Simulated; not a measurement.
# ZrSe2/ZrSe2 (1T bilayer): band gap by G0W0 on PBE, part 2 of 2

Aim: the quasiparticle gap of ZrSe2/ZrSe2 (1T bilayer), starting from PBE.

PBE, then G0W0 on it, plane waves, PAW. Known limits of the many-body steps: finite bands, screening cutoff and k mesh; no spin-orbit coupling in G0W0.

So far. Step 3 (The PBE band structure): Over mesh and path the gap is 0.288 eV, from k = Γ to k = (0.500, 0.000, 0.000). The least direct gap found is 1.064 eV, at k = Γ.

**4. One-shot GW**

G0W0 replaces the xc potential by a self-energy built once from the orbitals of the start. Levels are corrected in the window of bands that the input names, at points of the mesh.

This step: G0W0 on PBE, plane waves, PAW; PAW set soft_1.

File input.yaml:

```yaml
crystal:
  lattice:
    - [3.7578087134, 0.0, 0.0]
    - [-1.8789043567, 3.2543578084, 0.0]
    - [0.0, 0.0, 42.8]
  atoms:
    - { symbol: Zr, position: [0.0, 0.0, 0.4226033834] }
    - { symbol: Se, position: [0.3333333333, 0.6666666667, 0.4596277667] }
    - { symbol: Se, position: [0.6666666667, 0.3333333333, 0.3854074656] }
    - { symbol: Zr, position: [0.6666666667, 0.3333333333, 0.5773966166] }
    - { symbol: Se, position: [0.0, 0.0, 0.6145925344] }
    - { symbol: Se, position: [0.3333333333, 0.6666666667, 0.5403722333] }
  periodic: [true, true, false]
kpoints:
  mp_grid: { grid: [6, 6, 1] }
hamiltonian:
  xc: pbe
  pseudopotentials: { kind: paw, paw: { folder: soft_1 } }
scf:
  occupations: { method: fixed }
  convergence: { dr2_threshold: 1.0e-10 }
gw:
  n_empty_bands: 771
  ecut_chi: 75.0
  qp_bands: [v2, c2]
  qp_kpoints: band_edges
  screening: { model: contour_deformation }
```

The run is started by

```
$ dft run input.yaml --threads 4 --pin off --max-ram 17510MiB --backend cpu --events-out ev --progress --plain --runs-dir out
```

Numbers of over 12 decimals in the logs are rounded to 6 here.

Log:

```text
[...]
Crystal: 6 atoms, lattice volume = 523.412 Å³
Basis set: ecut = 420 eV, 10283 PW (Γ)
Bands: 53, of which v1, the nominal top of the filled ones, is band 44 counted from 1 (43 counted from 0)
Symmetry: 12 space group operations
[...]
k-points: 7 of 36
[...]
SCF iter   1: F=—  HF=-30253.073051 eV  |F-HF|=—  |Δ(HF+E_count)|=         —  Δρ=2.05e-2  dr2=3.38e0  ethr=3.10e-3  ⟨swp⟩=6.7  Hψ=1380  notcnv=0  defer=47
[...]
SCF iter  12: F=-30252.121712 eV  HF=-30252.121712 eV  |F-HF|=1.16e-10  |Δ(HF+E_count)|=   1.62e-9  Δρ=1.27e-7  dr2=9.21e-11  ethr=1.00e-12  ⟨swp⟩=19.3  Hψ=2258  notcnv=0
SCF 1 converged in 12 iterations: F = -30252.121712 eV  dr2 = 9.21e-11
[...]
G₀W₀ screening: q 1/7
[... further progress lines ...]
SCF converged after 12 iterations
Free energy (F): -30252.121712 eV
[...]
Internal energy: -30252.121712 eV  (E = F + TS)
E sigma→0 (E₀):  -30252.121712 eV
Fermi energy:    -5.524822 eV
[...]
--- Band table (eV; the first three rows and the last of 7) ---
  k-point 0: bands = [... 40 lower, -5.6124, -5.6124, -5.5248, -5.5248, -4.4606, -4.4606, -4.4600, -4.4600, ... 5 higher]
  k-point 1: bands = [... 40 lower, -6.6756, -6.2808, -6.2146, -5.9759, -4.5480, -4.4882, -3.7190, -3.6857, ... 5 higher]
  k-point 2: bands = [... 40 lower, -7.0188, -6.6838, -6.6106, -6.5272, -5.0396, -4.9002, -3.1215, -3.0935, ... 5 higher]
  k-point 6: bands = [... 40 lower, -7.7376, -7.6129, -7.6129, -7.2797, -3.6733, -3.6733, -3.2764, -3.1506, ... 5 higher]
--- G₀W₀: contour deformation, 8 samples at zero and on the imaginary axis and 2 off it, 36 q-points, 771 empty bands' worth ---
  eigenvalues of the whole cell's RPA ε∞ on this k-mesh (on a slab, of 1 + 4πα/V) = 1.2505, 7.4908, 7.4908; static W/v taken at q = 0 is 0.294094
  gw.qp_kpoints: band_edges: 4 of 7 stored k-points solved, in 1 pass; an edge of the gap read off the rows below is read off those points alone
    valence top: of the k-points left out ik 4 came nearest to being solved in a further pass, in band 44 (counted from 1, as in the quasiparticle table): it holds the edge there only if its correction is more favourable than any solved in that band by at least 0.661 eV; those differ by 0.095 eV
    conduction bottom: of the k-points left out ik 5 came nearest to being solved in a further pass, in band 45 (counted from 1, as in the quasiparticle table): it holds the edge there only if its correction is more favourable than any solved in that band by at least 0.862 eV; those differ by 0.139 eV
    ik  band        ε_KS         Σx   Σc(E_QP)       V_xc       Z   E_QP_lin       E_QP  E_QP is
     0    43     -5.5248   -17.4822     1.4379   -15.7508  0.7068    -5.8226    -5.8183  root
     0    44     -5.5248   -17.4822     1.4379   -15.7508  0.7068    -5.8226    -5.8183  root
     0    45     -4.4606   -10.5606    -4.8526   -15.9470  0.6872    -3.9079    -3.9268  root
     0    46     -4.4606   -10.5606    -4.8526   -15.9470  0.6872    -3.9079    -3.9268  root
     1    43     -6.2146   -16.7876     1.2367   -15.2818  0.6974    -6.4874    -6.4836  root
     1    44     -5.9759   -16.9623     1.6858   -14.9472  0.6996    -6.3109    -6.3051  root
     1    45     -4.5480   -10.3271    -4.5654   -15.3596  0.6901    -4.0676    -4.0809  root
     1    46     -4.4882   -10.3934    -4.5917   -15.4595  0.6890    -3.9995    -4.0137  root
     2    43     -6.6106   -17.1701     1.7559   -15.0644  0.6909    -6.9672    -6.9603  root
     2    44     -6.5272   -17.1153     1.8445   -14.9470  0.6875    -6.8573    -6.8509  root
     2    45     -5.0396    -9.9525    -4.2235   -14.5861  0.6994    -4.6201    -4.6296  root
     2    46     -4.9002   -10.2118    -4.2280   -14.8648  0.6956    -4.4645    -4.4752  root
     3    43     -6.6723   -17.3727     2.0235   -14.9556  0.6898    -7.0756    -7.0660  root
     3    44     -6.5857   -17.4445     1.9837   -15.0728  0.6930    -6.9828    -6.9737  root
     3    45     -5.2364   -10.0754    -4.0418   -14.5117  0.7008    -4.8338    -4.8419  root
     3    46     -5.0692   -10.4597    -4.0312   -14.9057  0.6971    -4.6444    -4.6543  root
```

Wall time 16 min (4 threads of Arm Neoverse V1, shared host); peak memory 7 GiB; 62 min of CPU time.

Numbers from this step:

```yaml
bands_summed: 815
plane_waves_in_the_screening_matrix: 799
q_points_in_the_mesh: 36
g0w0_gap_over_the_corrected_points: 0.9763 eV
k_of_the_valence_top: 0, 0, 0
k_of_the_conduction_bottom: 0, -0.5, 0
starting_gap_on_the_mesh: 0.2884 eV
z_at_the_valence_top: 0.7068
z_at_the_conduction_bottom: 0.7008
least_direct_g0w0_gap_over_the_corrected_points: 1.891 eV
```

Over 4 of 7 irreducible mesh points the G0W0 gap is 0.976 eV, from k = Γ to k = (0.000, -0.500, 0.000). The PBE gap of this run on the mesh is 0.288 eV. The two states that bound the G0W0 gap lie that far apart at the start, so the correction of the gap is 0.976 − 0.288 = +0.688 eV. The start of this run differs from the step before in occupations.

Labels follow the order of the start: v1 is the top filled band, c1 the lowest empty one; levels that stay degenerate share a row, the window can cut a multiplet, doubted levels are not marked in this list, bands outside the window were not corrected, and the list may be a part of the corrected levels. The levels before and after the correction (eV, zero at the valence-band top of each column):

```tsv
	conduction bottom	valence top
Kohn-Sham	0.29	0.00
G0W0	0.98	0.00
```

```tsv
	level	occupation	energy (eV)
Kohn-Sham	Γ v2-v1	2	0.000
Kohn-Sham	Γ c1-c2	0	1.064
Kohn-Sham	(0 -0.5 0) v2	2	-1.148
Kohn-Sham	(0 -0.5 0) v1	2	-1.061
Kohn-Sham	(0 -0.5 0) c1	0	0.288
Kohn-Sham	(0 -0.5 0) c2	0	0.456
G0W0	Γ v2-v1	2	0.000
G0W0	Γ c1-c2	0	1.891
G0W0	(0 -0.5 0) v2	2	-1.248
G0W0	(0 -0.5 0) v1	2	-1.155
G0W0	(0 -0.5 0) c1	0	0.976
G0W0	(0 -0.5 0) c2	0	1.164
```

The parts of the quasiparticle energy for the two states that bound the G0W0 gap, in eV on the run's own scale (QP = start + Σx + Σc − Vxc, with Σc at the quasiparticle energy):

```tsv
edge	k	band	start	Σx	Σc	Vxc	Z	QP
valence top	Γ	43	−5.525	−17.482	1.438	−15.751	0.707	−5.818
conduction bottom	(0.000, -0.500, 0.000)	45	−5.236	−10.075	−4.042	−14.512	0.701	−4.842
```

**5. Spin-orbit coupling**

This run has two-component orbitals with spin-orbit coupling.

This step: DFT, PBE with spin-orbit coupling, plane waves, PAW; PAW set soft_1.

Edit input.yaml of step 4 so:

```diff
@@ -15,13 +15,21 @@
   mp_grid: { grid: [6, 6, 1] }
+  band_path:
+    path: [[0.0, 0.0, 0.0], [0.5, 0.0, 0.0], [0.3333333333, 0.3333333333, 0.0]]
+    npoints: 1
 hamiltonian:
   xc: pbe
-  pseudopotentials: { kind: paw, paw: { folder: soft_1 } }
+  pseudopotentials: { kind: paw_fr, paw: { folder: soft_1 } }
 scf:
-  occupations: { method: fixed }
-  convergence: { dr2_threshold: 1.0e-10 }
-gw:
-  n_empty_bands: 771
-  ecut_chi: 75.0
-  qp_bands: [v2, c2]
-  qp_kpoints: band_edges
-  screening: { model: contour_deformation }
+  occupations: { method: fermi_dirac, width: 0.02 }
+  n_extra_bands: 12
+magnetization:
+  noncollinear: true
+  spin_orbit: true
+output:
+  eigenvalues: true
+  forces: true
+  stress: true
+  write_density: true
+  write_potential: true
+  elf: true
+  volumetric_format: npy
```

Log:

```text
[...]
non-collinear run that drives no moment, with spin-orbit: no starting moment large enough to seed its density (crystal.atoms[].spin), no starting occupations that ask for one, no magnetisation constraint and no magnetic field, so the semilocal B_xc is pinned to zero
Crystal: 6 atoms, lattice volume = 523.412 Å³
Basis set: ecut = 420 eV, 10283 PW (Γ), exchange–correlation on 54×54×576 points (8 copies of the dense FFT grid, shifted against one another)
Bands: 100, of which v1, the nominal top of the filled ones, is band 88 counted from 1 (87 counted from 0)
Symmetry: 12 space group operations + 12 with time reversal
[...]
k-points: 7 of 36
Projection manifold: j_resolved (fully-relativistic pseudo-atomic orbitals)
[...]
SCF iter   1: F=—  HF=-30255.436428 eV  |F-HF|=—  |Δ(HF+E_count)|=         —  Δρ=2.05e-2  dr2=3.38e0  dr2_m=0.00e0 (ungated)  ethr=3.10e-3  |M|=0.00e0 ∫|m|=0.00e0 μB  |m|>n=0.0e0 m-floor=0.0e0 τ_xc=0.0e0  β_m=0.30  ⟨swp⟩=10.7  Hψ=2133  notcnv=0
[...]
spin=Noncollinear: Resta preconditioning applied to the charge; magnetization (m_x, m_y, m_z) channels mix plain (no charge-response kernel on spin).
SCF iter   2: F=—  HF=-30254.730908 eV  |F-HF|=—  |Δ(HF+E_count)|=   7.06e-1  Δρ=1.21e-2  dr2=1.04e0  dr2_m=0.00e0 (ungated)  ethr=3.10e-3  |M|=0.00e0 ∫|m|=0.00e0 μB  |m|>n=0.0e0 m-floor=0.0e0 τ_xc=0.0e0  β_m=0.45  ⟨swp⟩=2.9  Hψ=531  notcnv=0  defer=44
[...]
site 0: m = (+0.0000, +0.0000, +0.0000) μB, |m| = 0.0000 μB  (R = 1.11 Å)
  site 1: m = (+0.0000, +0.0000, +0.0000) μB, |m| = 0.0000 μB  (R = 1.11 Å)
  site 2: m = (+0.0000, +0.0000, +0.0000) μB, |m| = 0.0000 μB  (R = 1.11 Å)
  site 3: m = (+0.0000, +0.0000, +0.0000) μB, |m| = 0.0000 μB  (R = 1.11 Å)
  site 4: m = (+0.0000, +0.0000, +0.0000) μB, |m| = 0.0000 μB  (R = 1.11 Å)
  site 5: m = (+0.0000, +0.0000, +0.0000) μB, |m| = 0.0000 μB  (R = 1.11 Å)
Free energy (F): -30254.492408 eV
[...]
Internal energy: -30254.491823 eV  (E = F + TS)
E sigma→0 (E₀):  -30254.492115 eV
Entropy (-TS):   -0.000586 eV (-0.098 meV/atom)
Fermi energy:    -5.309055 eV
[...]
--- Forces (eV/Å), atoms counted from 1 ---
  atom   1  Zr    -0.00000000    -0.00000000    -0.05449387
  atom   2  Se     0.00000000    -0.00000000    -0.00458303
  atom   3  Se    -0.00000000     0.00000000    -0.09956771
  atom   4  Zr     0.00000000     0.00000000     0.05449387
  atom   5  Se     0.00000000    -0.00000000     0.09956771
  atom   6  Se     0.00000000     0.00000000     0.00458303
  max |Σ_I F_I| component: 1.82e-17 eV/Å
--- 2D stress c σ (N/m, compression-positive) ---
        2.594855       0.000000       0.000000
        0.000000       2.594855       0.000000
        0.000000       0.000000       0.000000
  P = ½ c Tr σ = 2.5949 N/m
--- Band table (eV; the first three rows and the last of 7) ---
  k-point 0: bands = [... 84 lower, -5.4541, -5.4541, -5.3642, -5.3642, -4.4633, -4.4633, -4.4589, -4.4589, ... 8 higher]
  k-point 1: bands = [... 84 lower, -6.1838, -6.1838, -5.9334, -5.9334, -4.5434, -4.5434, -4.4839, -4.4839, ... 8 higher]
  k-point 2: bands = [... 84 lower, -6.5855, -6.5855, -6.4598, -6.4598, -5.0343, -5.0343, -4.8953, -4.8953, ... 8 higher]
  k-point 6: bands = [... 84 lower, -7.5808, -7.5808, -7.2701, -7.2701, -3.6700, -3.6700, -3.6697, -3.6697, ... 8 higher]
[key lines of the parts left out:]
SCF converged after 10 iterations
Magnetization: |M| = 0.0000 μB,  M = (+0.0000, +0.0000, +0.0000) μB
```

It took 51 s on 4 threads; peak memory 3.2 GiB; 3.3 min of CPU time.

Numbers from this step:

```
gap                             : 0.1329 eV
valence top at                  : Γ
conduction bottom at            : M
least direct gap                : 0.9009 eV
cell height                     : 42.80 Å
thickness between outer atoms   : 9.809 Å
ionisation potential (top face) : 5.364 eV
electron affinity (top face)    : 5.231 eV
```

Over mesh and listed points the gap is 0.133 eV, from k = Γ to k = (0.500, 0.000, 0.000). The least direct gap found is 0.901 eV, at k = Γ. PBE+SOC against PBE: 0.133 − 0.288 = −0.155 eV, with the same mesh, set of files (read in its fully relativistic form for the spin-orbit run) and cutoff, and both edges at the same k points. The spin-orbit run sees mesh and listed points alone, so its gap is an upper bound: the coupling can move an edge off these points, and the change over the zone, its sign included where it is small, is not known. The program's warnings for this run: xc potential rough in thin density.

**6. Side by side**

Each gap is the least one over the points named; times are wall times on shared hosts, not benchmarks. A G0W0 time includes the run's own self-consistent start. Runs with listed points see these and the mesh alone, so an edge that moves elsewhere is missed. Rows marked * are further runs, not shown as steps, whose inputs differ from the G0W0 step on the same start in the columns given; solver thresholds can differ too. Symmetry makes (0.500, 0.000, 0.000) and (0.000, -0.500, 0.000) one point.

```tsv
level	mesh	files, cutoff	bands summed, screening	points	gap (eV)	valence top	conduction bottom	least direct gap (eV)	time
PBE	6×6×1	soft_1 PAW, 420 eV	-	mesh and path	0.288	Γ	(0.500, 0.000, 0.000)	1.064	9.4 s
PBE+SOC	6×6×1	soft_1 PAW, 420 eV	-	mesh and listed points	0.133	Γ	(0.500, 0.000, 0.000)	0.901	51 s
G0W0@PBE*	6×6×1	soft_1 PAW, 420 eV	356, 41 eV	4 of 7 irreducible mesh points	0.882	Γ	(0.000, -0.500, 0.000)	1.816	2.8 min
G0W0@PBE	6×6×1	soft_1 PAW, 420 eV	815, 75 eV	4 of 7 irreducible mesh points	0.976	Γ	(0.000, -0.500, 0.000)	1.891	16 min
```

**7. What came out**

```json
{
 "PBE gap over mesh and path": "0.288 eV, from k = Γ to k = (0.500, 0.000, 0.000)",
 "G0W0@PBE gap over 4 of 7 irreducible mesh points": "0.976 eV, from k = Γ to k = (0.000, -0.500, 0.000)",
 "PBE+SOC gap over mesh and listed points": "0.133 eV",
 "GW settings": "6×6×1 mesh, 771 empty bands, screening to 75 eV, PAW set soft_1 files",
 "known limits": "finite bands, screening cutoff and k mesh; no spin-orbit coupling in G0W0"
}
```

Over 4 of 7 irreducible mesh points the G0W0 gap is 0.976 eV, from k = Γ to k = (0.000, -0.500, 0.000). The PBE gap of this run on the mesh is 0.288 eV. The two states that bound the G0W0 gap lie that far apart at the start, so the correction of the gap is 0.976 − 0.288 = +0.688 eV. The valence state moves by −5.818 − (−5.525) = −0.293 eV and the conduction state by −4.842 − (−5.236) = +0.394 eV, on the run's own scale; with 356 bands the edge states move by +0.009 and +0.603 eV, so the split between the edges depends on the bands and cutoff. Both edges that PBE shows over mesh and path lie at k points where levels were corrected. Levels at other points were not corrected, so a lower G0W0 gap elsewhere in the zone is not ruled out. From 356 bands and 41 eV to 815 bands and 75 eV the gap moves by 0.976 − 0.882 = +0.094 eV; bands and screening cutoff rise together, so their parts are not told apart. Two runs can't test a law of convergence, so the limit is not known. PBE+SOC against PBE: 0.133 − 0.288 = −0.155 eV, with the same mesh, set of files (read in its fully relativistic form for the spin-orbit run) and cutoff, and both edges at the same k points. The spin-orbit run sees mesh and listed points alone, so its gap is an upper bound: the coupling can move an edge off these points, and the change over the zone, its sign included where it is small, is not known. What spin-orbit coupling does to the G0W0 levels was not computed, so no sum with the G0W0 gap is formed. The G0W0 runs are scalar-relativistic. No pair of G0W0 runs that differ in the mesh alone is shown (6×6×1 is a supercell whose nearest images lie 23 Å apart), so the error from the mesh is not known here. G0W0 is shown with one set of atomic data (soft_1 PAW), so the error from the files is not known here.

[Paths, hosts, dates, memory and timing lines, banners, echoed tables and standing remarks are left out of the program output.]

[Logs are printed without paths, hosts, clocks, repeated set-up lines and the standing remarks that a program may print on its own settings, such as how far it seeks lower states.]

[Runs of the session that timed out or met a known fault of the program may be left out.]

[Cells called generated may have been cut or substituted from an entry of the Crystallography Open Database or the Materials Project.]

[Hosts, paths, dates, database ids (printed as entryN), source tags and the programs' standing remarks are cut or masked in the printed files.]
